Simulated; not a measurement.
**C on Au(111): change of the work function**

Aim: the work function of Au(111) at several coverages of C (fcc site), and the dipole that each adsorbate carries.

Method: plane-wave DFT, PBE, built-in PAW.

Most raw output is cut from this account.

**1. Starting point**

The cell holds 4 atoms: 4 Au. Cell: a = 2.885 Å, b = 2.885 Å, c = 25.067 Å, α = 90.0°, β = 90.0°, γ = 60.0°. Vacuum lies along c.

Coordinates:

```cif
data_structure
_symmetry_space_group_name_H-M 'P 1'
_symmetry_Int_Tables_number 1
_cell_length_a 2.8850
_cell_length_b 2.8850
_cell_length_c 25.0668
_cell_angle_alpha 90.000
_cell_angle_beta 90.000
_cell_angle_gamma 60.000
_cell_volume 180.68
loop_
_atom_site_label
_atom_site_type_symbol
_atom_site_fract_x
_atom_site_fract_y
_atom_site_fract_z
_atom_site_occupancy
Au1 Au 0.00000 0.00000 0.35904 1
Au2 Au 0.33333 0.33333 0.45301 1
Au3 Au 0.66667 0.66667 0.54699 1
Au4 Au 0.00000 0.00000 0.64096 1
```

**2. The clean slab**

The bare slab comes first, as the zero from which every change is counted. The two lowest layers are held at bulk places and the upper ones relax. The dipole correction removes the false field that a one-sided slab makes across the periodic vacuum, so each face gets a flat vacuum level of its own.

The input, input.yaml:

```yaml
crystal:
  lattice:
    - [2.8849956672, 0.0, 0.0]
    - [1.4424978336, 2.4984795376, 0.0]
    - [0.0, 0.0, 25.0667672949]
  atoms:
    - { symbol: Au, position: [0.0, 0.0, 0.3590411118] }
    - { symbol: Au, position: [0.3333333333, 0.3333333333, 0.4530137039] }
    - { symbol: Au, position: [0.6666666667, 0.6666666667, 0.5469862961] }
    - { symbol: Au, position: [0.0, 0.0, 0.6409588882] }
kpoints:
  mp_grid: { grid: [12, 12, 1] }
hamiltonian:
  xc: pbe
scf:
  occupations: { method: fermi_dirac, width: 0.1 }
  convergence: { dr2_threshold: 1.0e-08 }
efield:
  axis: 3
  dipole_correction: true
  ramp_position: 0.97
  ramp_width: 0.06
relax:
  f_tol: 0.02
  max_steps: 60
  constraints: [{ sites: [0, 1] }]
output:
  write_potential: true
  write_density: true
  volumetric_format: npy
```

Command:

```sh
$ dft run input.yaml --threads 4 --pin off --max-ram 16384MiB --backend cpu --events-out ev --progress --plain --runs-dir out
```

Run time: 14 s. Hardware: 4 threads of Arm Neoverse V1, shared host; peak memory 0.51 GiB; 54 s of CPU time.

Step by step:

```csv
step,energy less that of the first step (eV),largest force component (eV/Å)
1,0.0000,0.4529
2,-0.0379,0.1601
3,-0.0404,0.0334
4,-0.0405,0.0003
```

Forces are held to the 6 operations that the run works with; a distortion that breaks them can't arise in this run.

The atoms that moved most (Å):

```csv
atom,dx,dy,dz,length
Au4,0.000,0.000,0.225,0.225
Au3,0.000,0.000,0.081,0.081
```

The relaxed structure:

```cif
data_structure
_symmetry_space_group_name_H-M 'P 1'
_symmetry_Int_Tables_number 1
_cell_length_a 2.8850
_cell_length_b 2.8850
_cell_length_c 25.0668
_cell_angle_alpha 90.000
_cell_angle_beta 90.000
_cell_angle_gamma 60.000
_cell_volume 180.68
loop_
_atom_site_label
_atom_site_type_symbol
_atom_site_fract_x
_atom_site_fract_y
_atom_site_fract_z
_atom_site_occupancy
Au1 Au 0.00000 0.00000 0.35904 1
Au2 Au 0.33333 0.33333 0.45301 1
Au3 Au 0.66667 0.66667 0.55023 1
Au4 Au 0.00000 0.00000 0.64995 1
```

This step gave:

- energy at zero smearing: -52596.6482 eV
- work function, upper face: 5.161 eV
- work function, lower face: 5.089 eV
- dipole along the normal: -0.002856 e·Å
- step between the vacuum levels: 0.07171 eV

Running mean over 2.356 Å of the planar mean; the ramp of the sawtooth is left out. Table of electron's electrostatic potential energy less the Fermi level by z:

z (Å), electron's electrostatic potential energy less the Fermi level (eV) and a bar from the least value:
```
      3.5       5.09 ##############################
      4.0       5.09 ##############################
      4.5       5.09 ##############################
      5.0       5.09 ##############################
      5.5       5.07 ##############################
      6.0       5.03 ##############################
      6.5       4.84 #############################
      7.0       4.02 ############################
      7.5       1.06 #####################
      8.0      -3.47 ###########
      8.5      -7.10 ####
      9.0      -8.30 #
      9.5      -8.57 
     10.0      -8.66 
     10.5      -8.70 
     11.0      -8.73 
     11.5      -8.66 
     12.0      -8.28 #
     12.5      -8.00 ##
     13.0      -8.13 #
     13.5      -8.52 
     14.0      -8.47 #
     14.5      -7.78 ##
     15.0      -7.31 ###
     15.5      -7.54 ###
     16.0      -8.13 #
     16.5      -7.87 ##
     17.0      -5.77 ######
     17.5      -1.46 ################
     18.0       2.69 #########################
     18.5       4.60 #############################
     19.0       5.02 ##############################
     19.5       5.13 ##############################
     20.0       5.15 ##############################
     20.5       5.16 ##############################
     21.0       5.16 ##############################
     21.5       5.16 ##############################
     22.0       5.16 ##############################
```

The relaxation took 4 steps and lowered the energy by 0.040 eV; the largest force on the free atoms ends at 3.3e-4 eV/Å.

The work function of the upper face is 5.16 eV.

**3. The covered slab, k-mesh 4×4×1, coverage 0.111 ML**

System of this step: Au36C (C/Au(111)). The cell holds 37 atoms: 36 Au and 1 C. Its edges and angles: a = 8.655 Å, b = 8.655 Å, c = 26.704 Å, α = 90.0°, β = 90.0°, γ = 60.0°. Vacuum lies along c.

The clean slab as it ended is repeated in the plane and the adsorbate is set on one face; the cell's size fixes the coverage, and the k-mesh shrinks with it to keep the sampling density about even. Adsorbate and upper layers relax, since the dipole depends on the height.

The input, input.yaml:

```yaml
crystal:
  lattice:
    - [8.6549870016, 0.0, 0.0]
    - [4.3274935008, 7.4954386128, 0.0]
    - [0.0, 0.0, 26.7040770624]
  atoms:
    - { symbol: Au, position: [0.0, 0.0, 0.337027188] }
    - { symbol: Au, position: [0.1111111111, 0.1111111111, 0.4252380291] }
    - { symbol: Au, position: [0.2222222222, 0.2222222222, 0.516497712] }
    - { symbol: Au, position: [0.0, 0.0, 0.6100974556] }
    - { symbol: Au, position: [0.0, 0.3333333333, 0.337027188] }
    - { symbol: Au, position: [0.1111111111, 0.4444444444, 0.4252380291] }
    - { symbol: Au, position: [0.2222222222, 0.5555555556, 0.516497712] }
    - { symbol: Au, position: [0.0, 0.3333333333, 0.6100974556] }
[... 25 atom lines left out ...]
    - { symbol: Au, position: [0.7777777778, 0.7777777778, 0.4252380291] }
    - { symbol: Au, position: [0.8888888889, 0.8888888889, 0.516497712] }
    - { symbol: Au, position: [0.6666666667, 0.6666666667, 0.6100974556] }
    - { symbol: C, position: [0.1111111111, 0.1111111111, 0.662972812] }
kpoints:
  mp_grid: { grid: [4, 4, 1] }
hamiltonian:
  xc: pbe
scf:
  occupations: { method: fermi_dirac, width: 0.1 }
  convergence: { dr2_threshold: 1.0e-08 }
efield:
  axis: 3
  dipole_correction: true
  ramp_position: 0.97
  ramp_width: 0.06
relax:
  f_tol: 0.02
  max_steps: 60
  constraints:
    - { sites: [0, 1, 4, 5, 8, 9, 12, 13, 16, 17, 20, 21, 24, 25, 28, 29, 32, 33] }
output:
  write_potential: true
  write_density: true
  volumetric_format: npy
```

The job ended after 16 min (4 threads; peak memory 12 GiB).

Relaxation path:

```csv
step,energy less that of the first step (eV),largest force component (eV/Å)
1,0.0000,2.1404
2,-0.3572,1.5640
3,-0.4639,1.1849
4,-0.5689,0.0540
5,-0.5713,0.0757
6,-0.5726,0.0073
```

Forces are held to the 6 operations that the run works with; a distortion that breaks them can't arise in this run.

The atoms that moved most (Å):

```csv
atom,dx,dy,dz,length
C37,0.000,0.000,-0.385,0.385
Au16,0.111,-0.064,0.155,0.201
Au4,-0.111,-0.064,0.155,0.201
Au8,0.000,0.128,0.155,0.201
Au32,-0.020,0.012,-0.051,0.056
Au20,0.020,0.012,-0.051,0.056
Au24,0.000,-0.023,-0.051,0.056
Au11,0.000,0.018,0.024,0.030
```

The relaxed structure:

```xyz
37
Lattice="8.6550 0.0000 0.0000 4.3275 7.4954 0.0000 0.0000 0.0000 26.7041" Properties=species:S:1:pos:R:3
Au    0.0000    0.0000    9.0000
Au    1.4425    0.8328   11.3556
Au    2.8698    1.6569   13.8169
Au   -0.1111   -0.0642   16.4466
Au    1.4425    2.4985    9.0000
Au    2.8850    3.3313   11.3556
Au    4.3174    4.1700   13.7750
Au    1.4425    2.6268   16.4466
Au    2.8850    4.9970    9.0000
Au    4.3275    5.8298   11.3556
Au    5.7700    6.6802   13.8169
Au    2.8760    5.0021   16.2884
Au    2.8850    0.0000    9.0000
Au    4.3275    0.8328   11.3556
Au    5.7700    1.6540   13.7750
Au    2.9961   -0.0642   16.4466
Au    4.3275    2.4985    9.0000
Au    5.7700    3.3313   11.3556
Au    7.2226    4.1700   13.7750
Au    4.3478    2.5102   16.2410
Au    5.7700    4.9970    9.0000
Au    7.2125    5.8298   11.3556
Au    8.6425    6.6698   13.8078
Au    5.7700    4.9735   16.2410
Au    5.7700    0.0000    9.0000
Au    7.2125    0.8328   11.3556
Au    8.6702    1.6569   13.8169
Au    5.7700   -0.0104   16.2884
Au    7.2125    2.4985    9.0000
Au    8.6550    3.3313   11.3556
Au   10.0975    4.1498   13.8078
Au    7.1922    2.5102   16.2410
Au    8.6550    4.9970    9.0000
Au   10.0975    5.8298   11.3556
Au   11.5524    6.6698   13.8078
Au    8.6640    5.0021   16.2884
C     1.4425    0.8328   17.3189
```

Numbers from this step:

```
energy at zero smearing        : -473617.3209 eV
work function, upper face      : 5.318 eV
work function, lower face      : 5.162 eV
dipole along the normal        : -0.05605 e·Å
step between the vacuum levels : 0.1563 eV
```

Running mean over 2.356 Å of the planar mean; the ramp of the sawtooth is left out. Table of electron's electrostatic potential energy less the Fermi level by z:

z (Å), electron's electrostatic potential energy less the Fermi level (eV) and a bar from the least value:
```
        4       5.16 ##############################
        5       5.16 ##############################
        6       5.10 ##############################
        7       4.09 ###########################
        8      -3.41 ###########
        9      -8.25 #
       10      -8.62 
       11      -8.71 
       12      -8.21 #
       13      -8.02 #
       14      -8.40 #
       15      -7.11 ###
       16      -8.34 #
       17      -6.55 #####
       18       1.98 #######################
       19       5.08 #############################
       20       5.31 ##############################
       21       5.32 ##############################
       22       5.32 ##############################
       23       5.32 ##############################
```

The relaxation took 6 steps and lowered the energy by 0.57 eV; the largest force on the free atoms ends at 0.0073 eV/Å.

The covered face has 5.32 eV, +0.16 eV against the clean one; the bare back face has moved by +0.07 eV, a measure of how thin the slab is.

**4. Adsorbate added, k-mesh 6×6×1, coverage 0.25 ML**

System of this step: Au16C (C/Au(111)). The cell holds 17 atoms: 16 Au and 1 C. Its edges and angles: a = 5.770 Å, b = 5.770 Å, c = 26.704 Å, α = 90.0°, β = 90.0°, γ = 60.0°. Vacuum lies along c.

Another coverage, to see how the dipoles act on each other as their distance changes.

The input, input.yaml:

```yaml
crystal:
  lattice:
    - [5.7699913344, 0.0, 0.0]
    - [2.8849956672, 4.9969590752, 0.0]
    - [0.0, 0.0, 26.7040770624]
  atoms:
    - { symbol: Au, position: [0.0, 0.0, 0.337027188] }
    - { symbol: Au, position: [0.1666666667, 0.1666666667, 0.4252380291] }
    - { symbol: Au, position: [0.3333333333, 0.3333333333, 0.516497712] }
    - { symbol: Au, position: [0.0, 0.0, 0.6100974556] }
    - { symbol: Au, position: [0.0, 0.5, 0.337027188] }
    - { symbol: Au, position: [0.1666666667, 0.6666666667, 0.4252380291] }
    - { symbol: Au, position: [0.3333333333, 0.8333333333, 0.516497712] }
    - { symbol: Au, position: [0.0, 0.5, 0.6100974556] }
    - { symbol: Au, position: [0.5, 0.0, 0.337027188] }
    - { symbol: Au, position: [0.6666666667, 0.1666666667, 0.4252380291] }
    - { symbol: Au, position: [0.8333333333, 0.3333333333, 0.516497712] }
    - { symbol: Au, position: [0.5, 0.0, 0.6100974556] }
    - { symbol: Au, position: [0.5, 0.5, 0.337027188] }
    - { symbol: Au, position: [0.6666666667, 0.6666666667, 0.4252380291] }
    - { symbol: Au, position: [0.8333333333, 0.8333333333, 0.516497712] }
    - { symbol: Au, position: [0.5, 0.5, 0.6100974556] }
    - { symbol: C, position: [0.1666666667, 0.1666666667, 0.662972812] }
kpoints:
  mp_grid: { grid: [6, 6, 1] }
hamiltonian:
  xc: pbe
scf:
  occupations: { method: fermi_dirac, width: 0.1 }
  convergence: { dr2_threshold: 1.0e-08 }
efield:
  axis: 3
  dipole_correction: true
  ramp_position: 0.97
  ramp_width: 0.06
relax:
  f_tol: 0.02
  max_steps: 60
  constraints: [{ sites: [0, 1, 4, 5, 8, 9, 12, 13] }]
output:
  dos: { projected: true, e_range: [-8, 4] }
  write_potential: true
  write_density: true
  volumetric_format: npy
  elf: true
```

It took 2.6 min on 4 threads; peak memory 3.3 GiB; 10 min of CPU time.

The steps of the relaxation:

```csv
step,energy less that of the first step (eV),largest force component (eV/Å)
1,0.0000,2.1983
2,-0.2903,1.3993
3,-0.3375,1.5000
4,-0.4669,0.0555
5,-0.4682,0.0132
```

Forces are held to the 6 operations that the run works with; a distortion that breaks them can't arise in this run.

The atoms that moved most (Å):

```csv
atom,dx,dy,dz,length
C17,0.000,0.000,-0.303,0.303
Au15,0.000,0.000,0.126,0.126
Au4,-0.052,-0.030,0.096,0.113
Au12,0.052,-0.030,0.096,0.113
Au8,0.000,0.060,0.096,0.113
Au16,0.000,0.000,-0.090,0.090
Au3,-0.007,-0.004,-0.010,0.012
Au11,0.007,-0.004,-0.010,0.012
```

The relaxed structure:

```xyz
17
Lattice="5.7700 0.0000 0.0000 2.8850 4.9970 0.0000 0.0000 0.0000 26.7041" Properties=species:S:1:pos:R:3
Au    0.0000    0.0000    9.0000
Au    1.4425    0.8328   11.3556
Au    2.8782    1.6617   13.7830
Au   -0.0518   -0.0299   16.3879
Au    1.4425    2.4985    9.0000
Au    2.8850    3.3313   11.3556
Au    4.3275    4.1719   13.7830
Au    1.4425    2.5583   16.3879
Au    2.8850    0.0000    9.0000
Au    4.3275    0.8328   11.3556
Au    5.7768    1.6617   13.7830
Au    2.9368   -0.0299   16.3879
Au    4.3275    2.4985    9.0000
Au    5.7700    3.3313   11.3556
Au    7.2125    4.1641   13.9188
Au    4.3275    2.4985   16.2016
C     1.4425    0.8328   17.4007
```

Numbers from this step:

```
energy at zero smearing        : -210634.0049 eV
work function, upper face      : 5.563 eV
work function, lower face      : 5.209 eV
dipole along the normal        : -0.05647 e·Å
step between the vacuum levels : 0.3544 eV
```

The density of states has structure finer than the step of the table below, so its rows give means over 0.25 eV, whole bins alone (the curve runs from -8 to 1.98 eV). Peaks (eV: height): -5.290: 61.5, -4.060: 73.4, -4.000: 59.3, -3.520: 72.9, -3.130: 57.6, -3.040: 64.0, -2.290: 62.9.

Table of density of states by energy, zero at the Fermi level; means over each step:

energy (eV), density of states (states/eV a cell) and a bar:
```
    -7.75        3.7 #
    -7.50        4.3 #
    -7.25        2.8 
    -7.00       11.5 ######
    -6.75       13.5 #######
    -6.50       18.9 ###########
    -6.25       25.0 ###############
    -6.00       31.8 ###################
    -5.75       29.2 #################
    -5.50       20.6 ############
    -5.25       30.7 ##################
    -5.00       27.5 ################
    -4.75       36.3 ######################
    -4.50       35.1 #####################
    -4.25       38.3 #######################
    -4.00       48.2 ##############################
    -3.75       30.5 ##################
    -3.50       41.0 #########################
    -3.25       30.2 ##################
    -3.00       45.8 ############################
    -2.75       33.9 #####################
    -2.50       30.4 ##################
    -2.25       39.5 ########################
    -2.00       36.5 ######################
    -1.75       14.3 ########
    -1.50        8.9 ####
    -1.25        8.1 ####
    -1.00        5.1 ##
    -0.75        4.8 #
    -0.50        6.5 ##
    -0.25        5.7 ##
     0.00        8.8 ####
     0.25        6.4 ##
     0.50        4.7 #
     0.75        3.0 
     1.00        7.4 ###
     1.25        4.0 #
     1.50        7.9 ###
     1.75        8.1 ####
```

Projected DOS per atom over height of the atomic layer and energy from the Fermi level. Layers: Au4 Au4 Au4 Au4 C from below.

Values in states/eV, 22 rows by 5 columns, each cell a mean:
```
0.20 0.28 0.27 0.29 0.75
0.25 0.16 0.22 0.15 0.48
0.20 0.21 0.20 0.33 0.80
0.18 0.21 0.13 0.19 0.89
0.36 0.38 0.32 0.24 1.05
0.26 0.15 0.28 0.36 1.03
0.32 0.27 0.23 0.32 0.60
0.49 0.36 0.52 0.44 0.44
1.90 1.93 1.62 0.61 0.26
2.81 2.41 2.27 1.59 0.29
2.69 1.82 2.21 2.28 0.33
2.21 1.35 2.36 2.18 0.33
2.53 1.54 1.64 2.37 0.29
2.98 2.47 2.38 2.23 0.22
2.02 2.53 2.31 2.37 0.28
1.35 1.65 2.23 2.05 0.40
1.12 1.52 1.44 1.85 0.44
1.60 2.49 1.76 1.51 0.52
0.76 1.61 1.28 1.28 0.80
0.41 0.84 0.56 0.86 0.52
0.13 0.20 0.20 0.37 0.32
0.10 0.19 0.23 0.15 0.10
```
Columns: height of the atomic layer (Å) from 9 to 17.4 (not evenly spaced); rows upwards: energy from the Fermi level (eV) from -7.96 to 1.95.

Electrostatic potential energy in the ca plane at fractional y = 0.167, with atoms of Au and C within 0.2 Å of it. With pseudopotentials it is smooth inside the atoms' cores, unlike the true potential.

Ten even steps from '0' (-43 eV) to '9' (9 eV), each cell a mean:
```
44789988899874468987556899999999999999999999
45789988899874468987546899999999999999999999
77888754579987688998767899999999999999999999
88998400148998899999888999999999999999999999
99997100027999999999999999999999999999999999
99997200038999999999999999999999999999999999
88898621368988889998878999999999999999999999
55789877789875578998657899999999999999999999
44789988899864468987546899999999999999999999
56789877789875578998667889999999999999999999
88898621368988789999887668999999999999999999
99997200038999999999984004899999999999999999
99997100027999999999983003899999999999999999
88998400048998899999886226999999999999999999
77888754589987688998777789999999999999999999
```
Columns run along c (16.0 Å, from fractional 0.33 to 0.93 of the cell; values clipped at the 3rd and 97th percentile), rows up along a (5.8 Å). Atoms in or near the plane, at fractional coordinates: Au at (0.43, 0.17), Au at (0.43, 0.67), C at (0.65, 0.17).

Valence density in the ca plane at fractional y = 0.167, with atoms of Au and C within 0.2 Å of it. It is the smooth field of the valence electrons, not physical close to the nuclei.

Ten steps, logarithmic in the rise over the least value, from '0' (0 e/Å³) to '9' (13 e/Å³), each cell a mean:
```
55421222221245542123454321000000000000000000
55421222221245542123454210000000000000000000
43322355532234432112343210000000000000000000
22223688852222221112222100000000000000000000
22123799963111211111221100000000000000000000
22223699863112211111222100000000000000000000
33222477642223321112332110000000000000000000
54322234322234432123454210000000000000000000
55421222211245542223554311000000000000000000
44322234322234542123444321100000000000000000
33222477642223321112234443100000000000000000
22223699863222211111234554210000000000000000
22123799963212211111234554310000000000000000
22223688752222221111234554200000000000000000
44322355432234432112344332100000000000000000
```
Columns run along c (16.0 Å, from fractional 0.33 to 0.93 of the cell), rows up along a (5.8 Å). Atoms in or near the plane, at fractional coordinates: Au at (0.43, 0.17), Au at (0.43, 0.67), C at (0.65, 0.17).

ELF in the ca plane at fractional y = 0.167, with atoms of Au and C within 0.2 Å of it. It is the smooth field of the valence electrons, not physical close to the nuclei.

Ten even steps from '0' (0.00) to '9' (0.87), each cell a mean:
```
44321222222234442123443333320000000000000000
44321222222234442123444322100000000000000000
33222344432233332122333321000000000000000000
22222566642222221112222211000000000000000000
22223578753222211111222210000000000000000000
22223577653222221112222211000000000000000000
32222455532222322112333221000000000000000000
44322233322234432123343321100000000000000000
44321222222234442123443322210000000000000000
44322233322234432123333455531000000000000000
32222455532223322112235789863100000000000000
22223577653222221111246559985200000000000000
22223578753222221101246238985210000000000000
22222566642222221111247789974200000000000000
33222344432223332122334678752100000000000000
```
Columns run along c (16.0 Å, from fractional 0.33 to 0.93 of the cell), rows up along a (5.8 Å). Atoms in or near the plane, at fractional coordinates: Au at (0.43, 0.17), Au at (0.43, 0.67), C at (0.65, 0.17).

The relaxation took 5 steps and lowered the energy by 0.47 eV; the largest force on the free atoms ends at 0.013 eV/Å.

By hand: a sheet of dipoles makes a step −p/(ε₀A) in the electron's potential. With e/ε₀ = 180.95 V·Å, p = -0.05647 e·Å and A = 28.83 Å², that is −180.95 × (-0.05647) / 28.83 = +0.354 eV, and the two vacuum levels of the run differ by +0.354 eV.

The covered face has 5.56 eV, +0.40 eV against the clean one; the bare back face has moved by +0.12 eV, a measure of how thin the slab is.

[end of part 1 of 2]

[Logs are printed without paths, hosts, clocks, repeated set-up lines and the standing remarks that a program may print on its own settings, such as how far it seeks lower states.]

[Hosts, paths, dates, database ids (printed as entryN), source tags and the programs' standing remarks are cut or masked in the printed files.]

[Maps of the electrostatic potential energy from the program leave out the sawtooth potential of an applied field or a dipole correction, so their vacuum need not be flat; planar profiles and work functions include it.]

[The density of states shown here was stored with 400 of the rows of the run's finer table, so its peaks can read low, often by over a quarter, or be missed, and its means over a window can be off by a tenth or more.]
